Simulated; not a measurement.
# Ge wire along [111], 24 atoms a period, H-terminated: bands under strain, part 2 of 3

What gap, if any, does the Ge wire along [111], 24 atoms a period, H-terminated have, and how does it change under strain?

DFT PBE, plane waves, PAW; relaxation of a wire's period (the session's first sound run).

So far. Step 2 (The relaxed wire): The cell's length comes to 9.941 Å with spin left out.

### Step 3. Bands of the perfect wire

This step: DFT PBE, plane waves, PAW; bands of a perfect wire.

At the relaxed period the bands are computed along the axis; those that cross an energy going forward count the channels that a perfect wire would open there.

input.yaml

```yaml
crystal:
  lattice:
    - [15.457, 0.0, 0.0]
    - [0.0, 16.796, 0.0]
    - [0.0, 0.0, 9.9411796786]
  atoms:
    - { symbol: Ge, position: [0.303236838, 0.639546401, 0.99999444] }
    - { symbol: Ge, position: [0.43186495, 0.431947546, 0.996953748] }
    - { symbol: Ge, position: [0.562921318, 0.640833807, 0.996953651] }
    - { symbol: Ge, position: [0.301482603, 0.640474495, 0.246071997] }
    - { symbol: Ge, position: [0.433067727, 0.433834563, 0.245989582] }
    - { symbol: Ge, position: [0.561741897, 0.638930669, 0.24599062] }
    - { symbol: Ge, position: [0.691098135, 0.433466043, 0.246003197] }
    - { symbol: H, position: [0.561889755, 0.277869544, 0.28057562] }
    - { symbol: H, position: [0.772922129, 0.614245137, 0.280560818] }
    - { symbol: H, position: [0.219114306, 0.598392595, 0.298815806] }
    - { symbol: H, position: [0.29987891, 0.72715846, 0.298820757] }
    - { symbol: H, position: [0.350781632, 0.390056956, 0.297481612] }
    - { symbol: H, position: [0.561802453, 0.726400576, 0.297481582] }
    - { symbol: H, position: [0.773006473, 0.389941839, 0.298957972] }
    - { symbol: Ge, position: [0.430713416, 0.57181662, 0.330890368] }
    - { symbol: Ge, position: [0.562173058, 0.365209893, 0.332375606] }
    - { symbol: Ge, position: [0.6908762, 0.570345814, 0.33237655] }
    - { symbol: Ge, position: [0.430455244, 0.571950025, 0.580430953] }
    - { symbol: Ge, position: [0.565025266, 0.364612133, 0.5801271] }
    - { symbol: Ge, position: [0.692863392, 0.56838088, 0.580129987] }
    - { symbol: H, position: [0.219487165, 0.558575229, 0.623505818] }
    - { symbol: H, position: [0.286754722, 0.423758185, 0.606693142] }
    - { symbol: H, position: [0.365297173, 0.298369707, 0.607593337] }
    - { symbol: H, position: [0.337524709, 0.746755256, 0.623553352] }
    - { symbol: H, position: [0.474483275, 0.190909712, 0.64152615] }
    - { symbol: H, position: [0.49802013, 0.760585389, 0.606677241] }
    - { symbol: H, position: [0.65525895, 0.760661812, 0.607617002] }
    - { symbol: H, position: [0.811002817, 0.727445887, 0.641458108] }
    - { symbol: H, position: [0.653803137, 0.329730632, 0.624300598] }
    - { symbol: H, position: [0.770079629, 0.515071415, 0.624316571] }
    - { symbol: Ge, position: [0.298520032, 0.507998619, 0.666972156] }
    - { symbol: Ge, position: [0.452568392, 0.278571781, 0.675376026] }
    - { symbol: Ge, position: [0.424650598, 0.709070921, 0.666975611] }
    - { symbol: Ge, position: [0.560740284, 0.502732606, 0.665026024] }
    - { symbol: Ge, position: [0.717576362, 0.701036131, 0.675359258] }
    - { symbol: Ge, position: [0.302799924, 0.502554696, 0.913755921] }
    - { symbol: Ge, position: [0.437001261, 0.29286887, 0.919202108] }
    - { symbol: Ge, position: [0.431939372, 0.708386153, 0.913755263] }
    - { symbol: Ge, position: [0.562006067, 0.502059502, 0.914412298] }
    - { symbol: Ge, position: [0.696372054, 0.706279592, 0.919194021] }
    - { symbol: H, position: [0.221601224, 0.68293832, 0.945267238] }
    - { symbol: H, position: [0.69331738, 0.346550813, 0.946251818] }
    - { symbol: H, position: [0.774002557, 0.475173804, 0.946260678] }
    - { symbol: H, position: [0.220708914, 0.459049396, 0.966476013] }
    - { symbol: H, position: [0.354784586, 0.248442508, 0.967033588] }
    - { symbol: H, position: [0.431828654, 0.795564519, 0.966464191] }
    - { symbol: H, position: [0.515297914, 0.252194845, 0.987580335] }
    - { symbol: H, position: [0.697083678, 0.794013718, 0.967049151] }
    - { symbol: H, position: [0.773796743, 0.66420086, 0.987553104] }
    - { symbol: Ge, position: [0.691571457, 0.433219892, 0.999145247] }
kpoints:
  mp_grid: { grid: [1, 1, 9] }
  band_path: { path: ["Γ", Z], npoints: 90 }
scf:
  occupations: { method: fermi_dirac, width: 0.05 }
hamiltonian:
  xc: pbe
output:
  dos: { e_range: [-5, 4] }
  write_potential: true
  write_density: true
  volumetric_format: npy
```

Run with:

```bash
$ dft run input.yaml --threads 4 --pin off --max-ram 16384MiB --backend cpu --events-out ev --progress --plain --runs-dir out
```

Numbers of over 12 decimals in the logs are rounded to 6 here.

Log:

```text
[...]
Crystal: 50 atoms, lattice volume = 2580.887 Å³
Basis set: ecut = 420 eV, 50487 PW (Γ)
Bands: 231, of which v1, the nominal top of the filled ones, is band 181 counted from 1 (180 counted from 0)
Symmetry: 1 space group operations
[...]
k-points: 5 of 9 (time reversal used)
[...]
SCF iter   1: F=—  HF=-103486.684066 eV  |F-HF|=—  |Δ(HF+E_count)|=         —  Δρ=1.09e-3  dr2=4.46e-2  ethr=1.77e-3  ⟨swp⟩=7.0  Hψ=4847  notcnv=0  defer=3
[...]
SCF iter   9: F=-103486.696174 eV  HF=-103486.696174 eV  |F-HF|=2.34e-8  |Δ(HF+E_count)|=   1.73e-7  Δρ=6.67e-7  dr2=1.60e-8  ethr=2.76e-11  ⟨swp⟩=12.8  Hψ=4653  notcnv=0
SCF 1 converged in 9 iterations: F = -103486.696174 eV  dr2 = 1.60e-8
[...]
NSCF: frozen V_eff on 91 k-points
WARN: pass on a band path, mesh or list of k-points: the 91 k-points are solved 12 at a time at the most, because the 14.40 GiB of host memory that the pass is priced against does not hold them all with the solver's workspace as planned. The pass can take longer, above all where fewer k-points are solved at a time than the run has threads. As a rule a larger memory budget leaves room for more at once. The budget is what a run with no `--max-ram-frac` typed is planned for, 0.8 of the host's memory or its container's limit. More memory there lifts it, and so does a share over 0.88 that is typed (of such a share the budget is ten elevenths): [rest of the remark cut]
WARN: The output density's exchange-correlation potential varies sharply where the density is thin. Do not read a vacuum level from v_tot or v_xc, or from such a field of the output density. On a cell that repeats whose density bears no net charge and no dipole along the vacuum's axis use v_es (v_loc + v_h of the components); under efield.dipole_correction with no amplitude use v_es + v_field, which holds any externa [...]
SCF converged after 9 iterations
Free energy (F): -103486.696174 eV
[...]
Internal energy: -103486.696174 eV  (E = F + TS)
E sigma→0 (E₀):  -103486.696174 eV
Fermi energy:    -1.133643 eV
[...]
--- Band table (eV; the first three rows and the last of 5) ---
  k-point 0: bands = [... 177 lower, -3.1467, -3.0767, -3.0287, -2.3557, 0.2382, 0.4684, 0.5253, 0.5770, ... 46 higher]
  k-point 1: bands = [... 177 lower, -3.1503, -3.0419, -3.0236, -2.4255, 0.2428, 0.4232, 0.5445, 0.5510, ... 46 higher]
  k-point 2: bands = [... 177 lower, -3.1580, -3.0189, -2.9973, -2.6234, 0.2516, 0.3584, 0.4525, 0.5279, ... 46 higher]
  k-point 4: bands = [... 177 lower, -3.1436, -3.1234, -3.0446, -3.0019, 0.1235, 0.2968, 0.3940, 0.5252, ... 46 higher]
```

Wall time 40 min (4 threads of Arm Neoverse V1, shared host); peak memory 12 GiB; 2.7 h of CPU time.

The column dr2 measures how far the density is from self-consistency, as an energy; F and HF (Harris–Foulkes) agree once it is small.

This step gave:

```yaml
band_gap: 2.468 eV
```

The electronic bands at the labelled points (eV, zero at the Fermi level; v1 is the highest filled band, c1 the lowest empty one):

| point | v4 | v3 | v2 | v1 | c1 | c2 | c3 | c4 |
| --- | --- | --- | --- | --- | --- | --- | --- | --- |
| Γ | -2.01 | -1.94 | -1.90 | -1.22 | 1.37 | 1.60 | 1.66 | 1.71 |
| halfway | -2.02 | -1.89 | -1.86 | -1.56 | 1.38 | 1.48 | 1.56 | 1.65 |
| Z | -2.00 | -1.98 | -1.92 | -1.88 | 1.25 | 1.42 | 1.53 | 1.68 |

The gap is 2.47 eV, with spin left out.

The path shows an indirect gap of 2.47 eV (valence top at Γ, conduction bottom at Z). The least direct gap is 2.59 eV.

### Step 4. Strain along the wire, period over the relaxed period 0.96, k-mesh 1×1×7

This step: DFT PBE, plane waves, PAW; relaxation at a fixed period.

The period is set to 0.96 times the relaxed one and the atoms relax within it: strain changes bond lengths and angles, which shifts the bands against each other. Against the first PBE run of this kind, the mesh along the wire has 7 points against 9.

The cell differs from the one that the last finished run ended in (c 9.941 → 9.544 Å).

input.yaml: that of step 3 with these lines changed.

```diff
@@ -4,3 +4,3 @@
     - [0.0, 16.796, 0.0]
-    - [0.0, 0.0, 9.9411796786]
+    - [0.0, 0.0, 9.5435324914]
   atoms:
@@ -57,3 +57,3 @@
 kpoints:
-  mp_grid: { grid: [1, 1, 9] }
+  mp_grid: { grid: [1, 1, 7] }
   band_path: { path: ["Γ", Z], npoints: 90 }
@@ -63,6 +63,6 @@
   xc: pbe
+relax:
+  max_steps: 40
+  f_tol: 0.02
 output:
-  dos: { e_range: [-5, 4] }
-  write_potential: true
-  write_density: true
-  volumetric_format: npy
+  stress: true
```

Log:

```text
Warning: output.stress: scf.convergence.dr2_threshold = 1e-7 eV (the SCF's general default) is looser than the 5e-9 eV advised for a printed stress (1e-10 eV for each atom of the cell: 50). What an SCF threshold leaves in a stress goes as its square root, and in the free energy as the threshold itself, and one threshold admits the most on a small cell: [figures from the program's tests cut] Every solve of this run an [...]
[...]
Crystal: 50 atoms, lattice volume = 2477.652 Å³
Basis set: ecut = 420 eV, 48373 PW (Γ), exchange–correlation on 216×240×128 points (8 copies of the dense FFT grid, shifted against one another)
Bands: 231, of which v1, the nominal top of the filled ones, is band 181 counted from 1 (180 counted from 0)
Symmetry: 1 space group operations
[...]
k-points: 4 of 7 (time reversal used)
[...]
SCF iter   1: F=—  HF=-103486.096804 eV  |F-HF|=—  |Δ(HF+E_count)|=         —  Δρ=1.09e-3  dr2=3.96e-2  ethr=1.77e-3  ⟨swp⟩=7.0  Hψ=3878  notcnv=0  defer=5
[...]
SCF iter   6: F=-103486.104568 eV  HF=-103486.104570 eV  |F-HF|=1.27e-6  |Δ(HF+E_count)|=   3.02e-5  Δρ=1.04e-5  dr2=5.80e-6  ethr=2.76e-9  ⟨swp⟩=2.8  Hψ=2862  notcnv=0
SCF 1 converged in 6 iterations: F = -103486.104568 eV  dr2 = 5.80e-6
[...]
relax step   1: F+E_penalty+E_count = -103486.10456829 eV  Δ(F+E_penalty+E_count) = +0.000e0 eV  max|allowed force component| = 6.462e-1 eV/Å  Δτ_max = 0.0000 Å  (6 SCF iters, dr2 threshold 1.00e-5 eV, accepted)
[...]
SCF iter   7: F=-103486.464576 eV  HF=-103486.464577 eV  |F-HF|=5.69e-7  |Δ(HF+E_count)|=   1.51e-6  Δρ=9.62e-6  dr2=3.54e-6  ethr=7.21e-9  ⟨swp⟩=4.0  Hψ=2484  notcnv=0
SCF 2 converged in 7 iterations: F = -103486.464576 eV  dr2 = 3.54e-6
relax step   2: F+E_penalty+E_count = -103486.46457628 eV  Δ(F+E_penalty+E_count) = -3.600e-1 eV  max|allowed force component| = 1.624e-1 eV/Å  Δτ_max = 0.1402 Å  (7 SCF iters, dr2 threshold 2.61e-5 eV, accepted)
SCF iter   1: F=—  HF=-103486.495404 eV  |F-HF|=—  |Δ(HF+E_count)|=         —  Δρ=2.29e-3  dr2=7.04e-2  ethr=2.24e-4  ⟨swp⟩=3.0  Hψ=1412  notcnv=0  defer=164
[...]
SCF iter   7: F=-103486.483500 eV  HF=-103486.483501 eV  |F-HF|=7.22e-8  |Δ(HF+E_count)|=   1.97e-7  Δρ=3.06e-6  dr2=3.31e-7  ethr=4.56e-10  ⟨swp⟩=4.0  Hψ=2548  notcnv=0
SCF 3 converged in 7 iterations: F = -103486.483500 eV  dr2 = 3.31e-7
relax step   3: F+E_penalty+E_count = -103486.48350044 eV  Δ(F+E_penalty+E_count) = -1.892e-2 eV  max|allowed force component| = 7.698e-2 eV/Å  Δτ_max = 0.0601 Å  (7 SCF iters, dr2 threshold 1.65e-6 eV, accepted)
[...]
relax step   4: F+E_penalty+E_count = -103486.49047799 eV  Δ(F+E_penalty+E_count) = -6.978e-3 eV  max|allowed force component| = 2.110e-2 eV/Å  Δτ_max = 0.0222 Å  (7 SCF iters, accepted)
[...]
relax step   5: F+E_penalty+E_count = -103486.49314843 eV  Δ(F+E_penalty+E_count) = -2.670e-3 eV  max|allowed force component| = 8.931e-3 eV/Å  Δτ_max = 0.0375 Å  (7 SCF iters, accepted)
SCF iter   1: F=—  HF=-103486.496644 eV  |F-HF|=—  |Δ(HF+E_count)|=         —  Δρ=1.10e-3  dr2=1.70e-2  ethr=4.57e-5  ⟨swp⟩=4.0  Hψ=1653  notcnv=0  defer=164
[...]
SCF iter   7: F=-103486.494024 eV  HF=-103486.494024 eV  |F-HF|=5.63e-9  |Δ(HF+E_count)|=   7.22e-9  Δρ=1.33e-6  dr2=5.67e-8  ethr=2.76e-11  ⟨swp⟩=3.0  Hψ=2676  notcnv=0
SCF 6 converged in 7 iterations: F = -103486.494024 eV  dr2 = 5.67e-8
relax step   6: F+E_penalty+E_count = -103486.49402390 eV  Δ(F+E_penalty+E_count) = -8.755e-4 eV  max|allowed force component| = 9.507e-3 eV/Å  Δτ_max = 0.0379 Å  (7 SCF iters, accepted)
[...]
the band table was solved once a step of the walk had ended and its energy, with any forces and stress, was formed, with the checks that follow a solve (4264 applications of the Hamiltonian). They found nothing against the state; the energy, forces and stress were not computed again (output.eigenvalues in the input reference)
[...]
SCF converged after 7 iterations
Free energy (F): -103486.494024 eV
[...]
Internal energy: -103486.494024 eV  (E = F + TS)
E sigma→0 (E₀):  -103486.494024 eV
Fermi energy:    -0.853670 eV
[...]
--- Forces (eV/Å), atoms counted from 1 ---
  atom   1  Ge    -0.00125485     0.00075928     0.00061591
  atom   2  Ge     0.00225394     0.00078673     0.00066804
  atom   3  Ge     0.00040393    -0.00234533     0.00069050
  atom   4  Ge    -0.00311180     0.00177774    -0.00011297
  atom   5  Ge     0.00014841    -0.00720274    -0.00029126
  atom   6  Ge     0.00633486     0.00347138    -0.00028559
  atom   7  Ge    -0.00575227     0.00335428     0.00353009
  atom   8  H     -0.00053235    -0.00042904    -0.00066498
  atom   9  H      0.00013426     0.00067378    -0.00065330
  atom  10  H     -0.00017591     0.00121760     0.00171516
  atom  11  H     -0.00113317    -0.00048900     0.00173216
  atom  12  H     -0.00088385     0.00208970    -0.00211820
  atom  13  H     -0.00226545    -0.00030051    -0.00214026
  atom  14  H      0.00195320    -0.00112596     0.00236112
  atom  15  Ge     0.00083398    -0.00043605    -0.00228071
  atom  16  Ge    -0.00564156     0.00534845    -0.00181286
  atom  17  Ge    -0.00752777     0.00222474    -0.00184437
  atom  18  Ge    -0.00454023     0.00259334     0.00003757
  atom  19  Ge     0.00146121     0.00379475    -0.00325874
  atom  20  Ge    -0.00253322    -0.00315328    -0.00326061
  atom  21  H     -0.00125558    -0.00224769    -0.00141094
  atom  22  H     -0.00134224     0.00172487    -0.00066328
  atom  23  H      0.00060551     0.00237939    -0.00017510
  atom  24  H      0.00133152     0.00221204    -0.00145343
  atom  25  H      0.00200584    -0.00103808     0.00021971
  atom  26  H     -0.00219644     0.00030937    -0.00067318
  atom  27  H     -0.00175495    -0.00168716    -0.00018386
  atom  28  H      0.00189538    -0.00119177     0.00018450
  atom  29  H     -0.00197235    -0.00317378     0.00200607
  atom  30  H      0.00178558     0.00329068     0.00201221
  atom  31  Ge     0.00042972     0.00077516     0.00032941
  atom  32  Ge     0.00950733    -0.00388846     0.00233457
  atom  33  Ge    -0.00042500    -0.00072302     0.00034869
  atom  34  Ge     0.00143961    -0.00087405    -0.00016893
  atom  35  Ge     0.00803276    -0.00627135     0.00234195
  atom  36  Ge     0.00842139     0.00079911     0.00137220
  atom  37  Ge    -0.00214783    -0.00066787     0.00562392
  atom  38  Ge     0.00351669    -0.00769419     0.00139172
  atom  39  Ge    -0.00080907     0.00048376    -0.00119289
  atom  40  Ge    -0.00051816     0.00217174     0.00560571
  atom  41  H     -0.00112692     0.00061810    -0.00094811
  atom  42  H      0.00054866    -0.00179265    -0.00018153
  atom  43  H      0.00183592     0.00043550    -0.00016907
  atom  44  H      0.00039938    -0.00134537     0.00059994
  atom  45  H     -0.00225654     0.00429606    -0.00177905
  atom  46  H      0.00137699     0.00029096     0.00058107
  atom  47  H     -0.00526186    -0.00319597    -0.00348185
  atom  48  H     -0.00483814    -0.00019228    -0.00176320
  atom  49  H      0.00018512     0.00612583    -0.00347333
  atom  50  Ge     0.00443588    -0.00255954     0.00015801
  max |Σ_I F_I| component: 2.08e-5 eV/Å
--- Stress (GPa, compression-positive) ---
       -0.001489      -0.000541       0.000373
       -0.000541      -0.000099      -0.000194
        0.000373      -0.000194       0.641366
  P = ⅓ Tr σ = 0.2133 GPa (2.133 kbar)
--- Band table (eV) ---
  k-point 0: bands = [... 177 lower, -2.9716, -2.9477, -2.8875, -2.1308, 0.6178, 0.6648, 0.7953, 0.8444, ... 46 higher]
  k-point 1: bands = [... 177 lower, -2.9862, -2.8740, -2.8724, -2.2134, 0.5933, 0.6332, 0.7743, 0.8138, ... 46 higher]
  k-point 2: bands = [... 177 lower, -3.0075, -2.8681, -2.8086, -2.4624, 0.5543, 0.5883, 0.6994, 0.7179, ... 46 higher]
  k-point 3: bands = [... 177 lower, -3.0024, -2.8727, -2.8444, -2.7928, 0.4659, 0.5623, 0.6316, 0.7053, ... 46 higher]
--- Relaxed structure (6 steps of the walk, 6 accepted, 0 SCFs on fresh bases) ---
  F+E_penalty+E_count = -103486.49402390 eV   max|allowed force component| = 9.507e-3 eV/Å
  atoms:
    - { symbol: Ge, position: [0.300153, 0.641189, 0.998060] }
    - { symbol: Ge, position: [0.429040, 0.431549, 0.996688] }
    - { symbol: Ge, position: [0.561891, 0.643291, 0.996689] }
    - { symbol: Ge, position: [0.300896, 0.640785, 0.252434] }
    - { symbol: Ge, position: [0.434742, 0.432138, 0.252258] }
    - { symbol: Ge, position: [0.564178, 0.638446, 0.252261] }
    - { symbol: Ge, position: [0.696578, 0.430552, 0.244097] }
    - { symbol: H, position: [0.564387, 0.276628, 0.271821] }
    - { symbol: H, position: [0.775341, 0.612872, 0.271802] }
    - { symbol: H, position: [0.220521, 0.597545, 0.311927] }
    - { symbol: H, position: [0.301372, 0.726458, 0.311941] }
    - { symbol: H, position: [0.355108, 0.388162, 0.314889] }
    - { symbol: H, position: [0.565751, 0.723899, 0.314901] }
    - { symbol: H, position: [0.777723, 0.387431, 0.302738] }
    - { symbol: Ge, position: [0.431862, 0.571208, 0.330106] }
    - { symbol: Ge, position: [0.566613, 0.363167, 0.329321] }
    - { symbol: Ge, position: [0.695020, 0.567826, 0.329320] }
    - { symbol: Ge, position: [0.429580, 0.572414, 0.584492] }
    - { symbol: Ge, position: [0.566889, 0.363012, 0.584695] }
    - { symbol: Ge, position: [0.695304, 0.567702, 0.584696] }
    - { symbol: H, position: [0.218089, 0.556976, 0.610508] }
    - { symbol: H, position: [0.288383, 0.423140, 0.596052] }
    - { symbol: H, position: [0.366853, 0.296350, 0.592914] }
    - { symbol: H, position: [0.338308, 0.748655, 0.610573] }
    - { symbol: H, position: [0.475361, 0.188889, 0.633749] }
    - { symbol: H, position: [0.499393, 0.759602, 0.596007] }
    - { symbol: H, position: [0.657930, 0.760438, 0.592947] }
    - { symbol: H, position: [0.813342, 0.727761, 0.633657] }
    - { symbol: H, position: [0.654416, 0.329374, 0.638641] }
    - { symbol: H, position: [0.770721, 0.514767, 0.638663] }
    - { symbol: Ge, position: [0.295988, 0.506942, 0.661799] }
    - { symbol: Ge, position: [0.451650, 0.275961, 0.670372] }
    - { symbol: Ge, position: [0.424368, 0.711616, 0.661803] }
    - { symbol: Ge, position: [0.560552, 0.502836, 0.663949] }
    - { symbol: Ge, position: [0.719574, 0.703080, 0.670349] }
    - { symbol: Ge, position: [0.298978, 0.502654, 0.916747] }
    - { symbol: Ge, position: [0.431651, 0.291595, 0.921754] }
    - { symbol: Ge, position: [0.429941, 0.711386, 0.916748] }
    - { symbol: Ge, position: [0.560543, 0.502841, 0.919021] }
    - { symbol: Ge, position: [0.694907, 0.711179, 0.921747] }
    - { symbol: H, position: [0.219256, 0.684186, 0.937646] }
    - { symbol: H, position: [0.691552, 0.347360, 0.928094] }
    - { symbol: H, position: [0.772360, 0.476167, 0.928105] }
    - { symbol: H, position: [0.217943, 0.460264, 0.977893] }
    - { symbol: H, position: [0.347897, 0.250237, 0.972862] }
    - { symbol: H, position: [0.429303, 0.797167, 0.977875] }
    - { symbol: H, position: [0.508381, 0.251110, 0.997573] }
    - { symbol: H, position: [0.691974, 0.798601, 0.972892] }
    - { symbol: H, position: [0.771371, 0.670242, 0.997527] }
    - { symbol: Ge, position: [0.692861, 0.432532, 0.989732] }
```

Elapsed: 42 min, on 4 threads; peak memory 12 GiB; 2.8 h of CPU time.

The steps of the relaxation:

| step | energy less that of the first step (eV) | largest force component (eV/Å) |
| --- | --- | --- |
| 1 | 0.0000 | 0.6462 |
| 2 | -0.3600 | 0.1624 |
| 3 | -0.3789 | 0.0770 |
| 4 | -0.3859 | 0.0211 |
| 5 | -0.3886 | 0.0089 |
| 6 | -0.3895 | 0.0095 |

The atoms that moved most (Å):

```csv
atom,dx,dy,dz,length
H13,0.061,-0.042,0.166,0.182
H12,0.067,-0.032,0.166,0.182
H42,-0.027,0.014,-0.173,0.176
H43,-0.025,0.017,-0.173,0.176
H23,0.024,-0.034,-0.140,0.146
H27,0.041,-0.004,-0.140,0.146
H47,-0.107,-0.018,0.095,0.144
H49,-0.037,0.101,0.095,0.144
```

This step gave:

```
band gap : 2.577 eV
```

The electronic bands at the labelled points (eV, zero at the Fermi level; v1 is the highest filled band, c1 the lowest empty one):

```
  point     v4     v3     v2     v1    c1    c2    c3    c4
      Γ  -2.12  -2.09  -2.03  -1.28  1.47  1.52  1.65  1.70
halfway  -2.15  -2.01  -1.97  -1.53  1.42  1.46  1.58  1.59
      Z  -2.15  -2.09  -2.02  -1.94  1.30  1.41  1.48  1.58
```

The gap is 2.58 eV, against 2.47 eV under PBE at the relaxed period.

[end of part 2 of 3]

[Logs are printed without paths, hosts, clocks, repeated set-up lines and the standing remarks that a program may print on its own settings, such as how far it seeks lower states.]

[Hosts, paths, dates, database ids (printed as entryN), source tags and the programs' standing remarks are cut or masked in the printed files.]
